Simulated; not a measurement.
# TiS2 (model cell, started as fluorite): phonons and vibrational spectra

Aim: the phonons of TiS2 (model cell, started as fluorite) at a cell relaxed beforehand at this level. After the zone centre comes a 4×4×4 q mesh on a 12×12×12 k mesh.

Calculated with an electronic-structure code; DFT PBE, scalar-relativistic, plane waves, PAW.

The structure was built from a prototype and need not be the compound's stable phase.

## 1. The starting structure

It takes space group Fm-3m (No. 225, cubic). Conventional cell: a = 5.994 Å, b = 5.994 Å, c = 5.994 Å, α = 90.00°, β = 90.00°, γ = 90.00°. Nearest to Ti lie 8 S at 2.60 Å. Nearest to S lie 4 Ti at 2.60 Å. Farther neighbours and most contacts between anions are not listed.

As a file:

```cif
data_structure
_symmetry_space_group_name_H-M 'Fm-3m'
_symmetry_Int_Tables_number 225
_cell_length_a 5.9945
_cell_length_b 5.9945
_cell_length_c 5.9945
_cell_angle_alpha 90.000
_cell_angle_beta 90.000
_cell_angle_gamma 90.000
_cell_volume 215.40
loop_
_atom_site_label
_atom_site_type_symbol
_atom_site_symmetry_multiplicity
_atom_site_Wyckoff_symbol
_atom_site_fract_x
_atom_site_fract_y
_atom_site_fract_z
_atom_site_occupancy
Ti1 Ti 4 a 0.00000 0.00000 0.00000 1
S1 S 8 c 0.25000 0.75000 0.75000 1
```

## 2. Modes at Γ

The cell comes from relaxations at this level that are not shown. The zone centre comes first: it holds the modes that light can see, as far as symmetry allows. No field response is asked, since the mesh shows no gap.

input.yaml

```yaml
crystal:
  lattice:
    - [0.0, 2.9972305615, 2.9972305615]
    - [2.9972305615, 0.0, 2.9972305615]
    - [2.9972305615, 2.9972305615, 0.0]
  atoms:
    - { symbol: Ti, position: [0.0, 0.0, 0.0] }
    - { symbol: S, position: [0.25, 0.25, 0.25] }
    - { symbol: S, position: [0.75, 0.75, 0.75] }
kpoints:
  mp_grid: { grid: [12, 12, 12] }
hamiltonian:
  xc: pbe
scf:
  occupations: { method: methfessel_paxton, width: 0.15 }
output:
  eigenvalues: true
phonons:
  method: dfpt
```

Run with:

```bash
dft run input.yaml --threads 4 --pin off --max-ram 7168MiB --backend cpu --events-out ev --progress --plain --runs-dir out
```

Numbers of over 12 decimals in the logs are rounded to 6 here.

Log:

```text
zone centre: on kpoints.mp_grid the ground state, and the responses unless they are solved on pairs of k-points, stand on 163 of the mesh's 1728 k-points, reduced under 8 symmetry operations, with k and −k counted as one. Each operation leaves every solved displacement unchanged or reverses it
Engine: dft, aarch64-unknown-linux-gnu
Pseudopotentials: kind: paw
Pseudopotential: Ti, paw, valence charge 12, recommended cutoff 420 eV (normal), Ti.paw
Pseudopotential: S, paw, valence charge 6, recommended cutoff 420 eV (normal), S.paw
Functional definition: PBE
  parameter kappa = 0.804
  parameter beta = 0.066725
  exchange = pbe_x(kappa = kappa, mu = beta*pi^2/3)
  correlation = pbe_c(beta = beta)
Crystal: 3 atoms, lattice volume = 53.851 Å³
Basis set: ecut = 420 eV, 1067 PW (Γ), exchange–correlation on 60×60×60 points (8 copies of the dense FFT grid, shifted against one another)
Bands: 16, of which v1, the nominal top of the filled ones, is band 12 counted from 1 (11 counted from 0)
Symmetry: 48 space group operations
k-points: 163 of 1728 (irreducible under 8 space group operations, time reversal used)
Non-local potential: Ti, projectors of the file, l = 0: 3, l = 1: 2, l = 2: 3, l = 3: 1
Non-local potential: S, projectors of the file, l = 0: 2, l = 1: 2, l = 2: 2
PAW form: soft (Blöchl's): semilocal exchange-correlation on the pseudo side does not see the compensation charge
PAW one-centre angular grid: Ti, 590 points (default); XC on 64 Gauss nodes
PAW one-centre angular grid: S, 110 points (default); XC on 64 Gauss nodes
Initial density: superposition of atomic densities (neutral atoms: chi_scale 0, normalization atom), corrected by the library's trained network
Initial wavefunctions: pseudopotential atomic-orbital guess
Functional: x = pbe(κ = 0.804, μ = 0.219515), c = pbe(β = 0.066725)
SCF iter   1: F=—  HF=-4306.383708 eV  |F-HF|=—  |Δ(HF+E_count)|=         —  Δρ=4.23e-3  dr2=4.70e-3  ethr=1.77e-3  ⟨swp⟩=5.0  Hψ=13387  notcnv=0
preconditioner: auto → LDOS  [metal: Δε(μ)=0.005 eV  Ē_g=6.932 eV  σ=0.150 eV  W_gap=0.03  n_scr=14 (ndim 8)  ℏωp=20.2 eV  f_vac=0.022  D(μ)=3.93/eV (n_scr^D=58)  β→1.0]
SCF iter   2: F=—  HF=-4306.385348 eV  |F-HF|=—  |Δ(HF+E_count)|=   1.64e-3  S|Δr|=    0.00e0  Δρ=1.54e-3  dr2=2.34e-3  ethr=1.96e-5  ⟨swp⟩=2.7  Hψ=5999  notcnv=0
SCF iter   3: F=—  HF=-4306.385119 eV  |F-HF|=—  |Δ(HF+E_count)|=   2.29e-4  S|Δr|=    0.00e0  Δρ=5.77e-4  dr2=1.15e-4  ethr=9.76e-6  ⟨swp⟩=2.5  Hψ=3800  notcnv=0
SCF iter   4: F=—  HF=-4306.385134 eV  |F-HF|=—  |Δ(HF+E_count)|=   1.51e-5  S|Δr|=    0.00e0  Δρ=1.80e-4  dr2=1.55e-5  ethr=4.77e-7  ⟨swp⟩=2.0  Hψ=3752  notcnv=0
SCF iter   5: F=—  HF=-4306.385135 eV  |F-HF|=—  |Δ(HF+E_count)|=   1.48e-6  S|Δr|=    0.00e0  Δρ=4.94e-5  dr2=4.91e-7  ethr=6.45e-8  ⟨swp⟩=2.9  Hψ=4906  notcnv=0
SCF iter   6: F=—  HF=-4306.385136 eV  |F-HF|=—  |Δ(HF+E_count)|=   8.90e-7  S|Δr|=    0.00e0  Δρ=1.02e-5  dr2=4.96e-8  ethr=2.04e-9  ⟨swp⟩=2.9  Hψ=4816  notcnv=0
SCF iter   7: F=—  HF=-4306.385136 eV  |F-HF|=—  |Δ(HF+E_count)|=   1.19e-8  S|Δr|=    0.00e0  Δρ=1.52e-6  dr2=1.54e-9  ethr=2.07e-10  ⟨swp⟩=2.1  Hψ=3146  notcnv=0
SCF iter   8: F=-4306.385136 eV  HF=-4306.385136 eV  |F-HF|=9.09e-12  |Δ(HF+E_count)|=  3.08e-10  S|Δr|=    0.00e0  Δρ=1.12e-7  dr2=6.22e-12  ethr=1.00e-12  ⟨swp⟩=4.6  Hψ=13636  notcnv=0
SCF 1 converged in 8 iterations: F = -4306.385136 eV  dr2 = 6.22e-12
  greatest PAW one-centre occupation: 0.999 electrons in one spin orbital (limit 2), on the Ti atom at site 0 (counted from 0), in its partial waves of l = 0
DFPT response loops at Γ: preconditioner auto → Kerker (q_TF=auto, 2.384 Å⁻¹) (partly filled bands, converged f_vac=0.019); β = 1.00, the filter's whole step (`scf.mixing.beta` (0.50) is not read by the response loops under this deck's `scf.mixing.preconditioner`; to damp them name `kerker` or `kerker_dos`, under which they read `scf.mixing.beta`, and type it under 1.00, their step now; both keys bind the ground state too); Broyden in place of MSR1
SCF converged after 8 iterations
Stability not checked: this state was not tested for a lower state beside it, because cold or Methfessel-Paxton smearing, or corrected tetrahedra, fill the levels in a way that the test cannot read (fill_not_monotonic; see scf.lower_state_search)
Free energy (F): -4306.385136 eV
Harris-Foulkes:  -4306.385136 eV  (|F-HF|=9.09e-12)
Internal energy: -4306.386143 eV  (E = F + TS)
E sigma→0 (E₀):  -4306.385388 eV
Entropy (-TS):   0.001007 eV (0.336 meV/atom)
Fermi energy:    9.624428 eV
--- Per-component energies (eV) ---
  E_band       = -184.557026
  E_kinetic    = 484.891762
  E_local      = -1253.340635  (includes V_loc(G=0)·N_el)
  E_nonlocal   = 64.586972
  E_hartree    = 497.968025
  E_xc         = -292.279615
  E_vxc        = -297.636676  (∫ρ·V_xc dr)
  E_paw        = -2247.111802  (= ΣΔE_a)
  E_vpaw       = -178.994602  (= ΣTr[D̂ρ^β])
  E_aug_tail   = 0.000116  (compensation charges beyond the density's cutoff)
  E_ewald      = -1561.100967
  E_smearing   = 0.001007  (= −TS)
  E_closure    = 0.000000  (closes the sum)
  Σ components = -4306.385136   (vs F -4306.385136, Δ=0.00e0)
--- Band table (eV; the first three rows and the last of 163) ---
  k-point 0: bands = [... 8 lower, 4.4562, 8.9575, 8.9575, 8.9575, 9.3587, 9.3587, 12.4191, 12.4191]
  k-point 1: bands = [... 8 lower, 4.6107, 8.5577, 8.5577, 8.7204, 9.6822, 9.6822, 12.0823, 12.3191]
  k-point 2: bands = [... 8 lower, 5.0118, 8.0132, 8.0132, 8.1409, 9.9653, 9.9653, 11.5081, 12.1725]
  k-point 162: bands = [... 8 lower, 6.2241, 6.2241, 7.9091, 9.9096, 10.1113, 10.1611, 11.0608, 11.0608]
--- Phonons (Γ-DFPT): 2 representative perturbations + reference, on 163 of 1728 k-points (Σ response iterations 6) ---
  k mesh reduced under 8 symmetry operations, with k and −k counted as one. Each operation leaves every solved displacement unchanged or reverses it
  ASR residual: 1.637e-5 → 0.000e0 eV/Å²; symmetrization residual: 1.451e-6 eV/Å²
  ASR residual per site (eV/Å²): 2.99e-6 1.64e-5 1.64e-5
  Γ frequencies (cm⁻¹): 0.00 0.00 0.00 170.92 170.92 170.92 236.65 236.65 236.65
  non-analytic LO–TO correction: not included (Born effective charges unavailable; polar crystals: no LO–TO splitting at Γ)
```

It took 11 s on 4 threads of Arm Neoverse V1, shared host; peak memory 0.76 GiB; 40 s of CPU time.

The column dr2 measures how far the density is from self-consistency, as an energy; F and HF (Harris–Foulkes) agree once it is small.

Numbers from this step:

```yaml
volume_per_atom: 17.95 Å³
gap_on_the_k_mesh: 0 eV
sum_rule_residual_before_enforcement: 1.64e-5 eV/Å²
point_group: m-3m
highest_optical_mode_at_the_zone_centre_no_lo_to_term: 236.7 cm⁻¹
lowest_optical_zone_centre_mode: 170.9 cm⁻¹
```

Patterns of degenerate modes are one choice out of their space. Modes at Γ, with each element's share of the kinetic energy:

| mode | frequency (cm⁻¹) | symmetry | Ti % | S % |
| --- | --- | --- | --- | --- |
| 1 | 0.0 | acoustic | 43 | 57 |
| 2 | 0.0 | acoustic | 43 | 57 |
| 3 | 0.0 | acoustic | 43 | 57 |
| 4 | 170.9 | T1u | 57 | 43 |
| 5 | 170.9 | T1u | 57 | 43 |
| 6 | 170.9 | T1u | 57 | 43 |
| 7 | 236.7 | T2g | 0 | 100 |
| 8 | 236.7 | T2g | 0 | 100 |
| 9 | 236.7 | T2g | 0 | 100 |

Displacements in mode 6 (170.9 cm⁻¹), the largest set to 1:
```
Ti1  0.00  0.00  1.00
S2   0.00  0.00 -0.75
S3   0.00  0.00 -0.75
```

Displacements in mode 8 (236.7 cm⁻¹), the largest set to 1:
```
Ti1  0.00  0.00  0.00
S2  -0.09 -0.40 -1.00
S3   0.09  0.40  1.00
```

Before it was imposed, the acoustic sum rule was missed by 1.6e-5 eV/Å². Small misses are needed for a sound result but don't prove that mesh and cutoff are converged. The lowest optical mode is real, 171 cm⁻¹.

(Part 1 of 2 ends here.)

[Logs are printed without paths, hosts, clocks, repeated set-up lines and the standing remarks that a program may print on its own settings, such as how far it seeks lower states.]

[Hosts, paths, dates, database ids (printed as entryN), source tags and the programs' standing remarks are cut or masked in the printed files.]
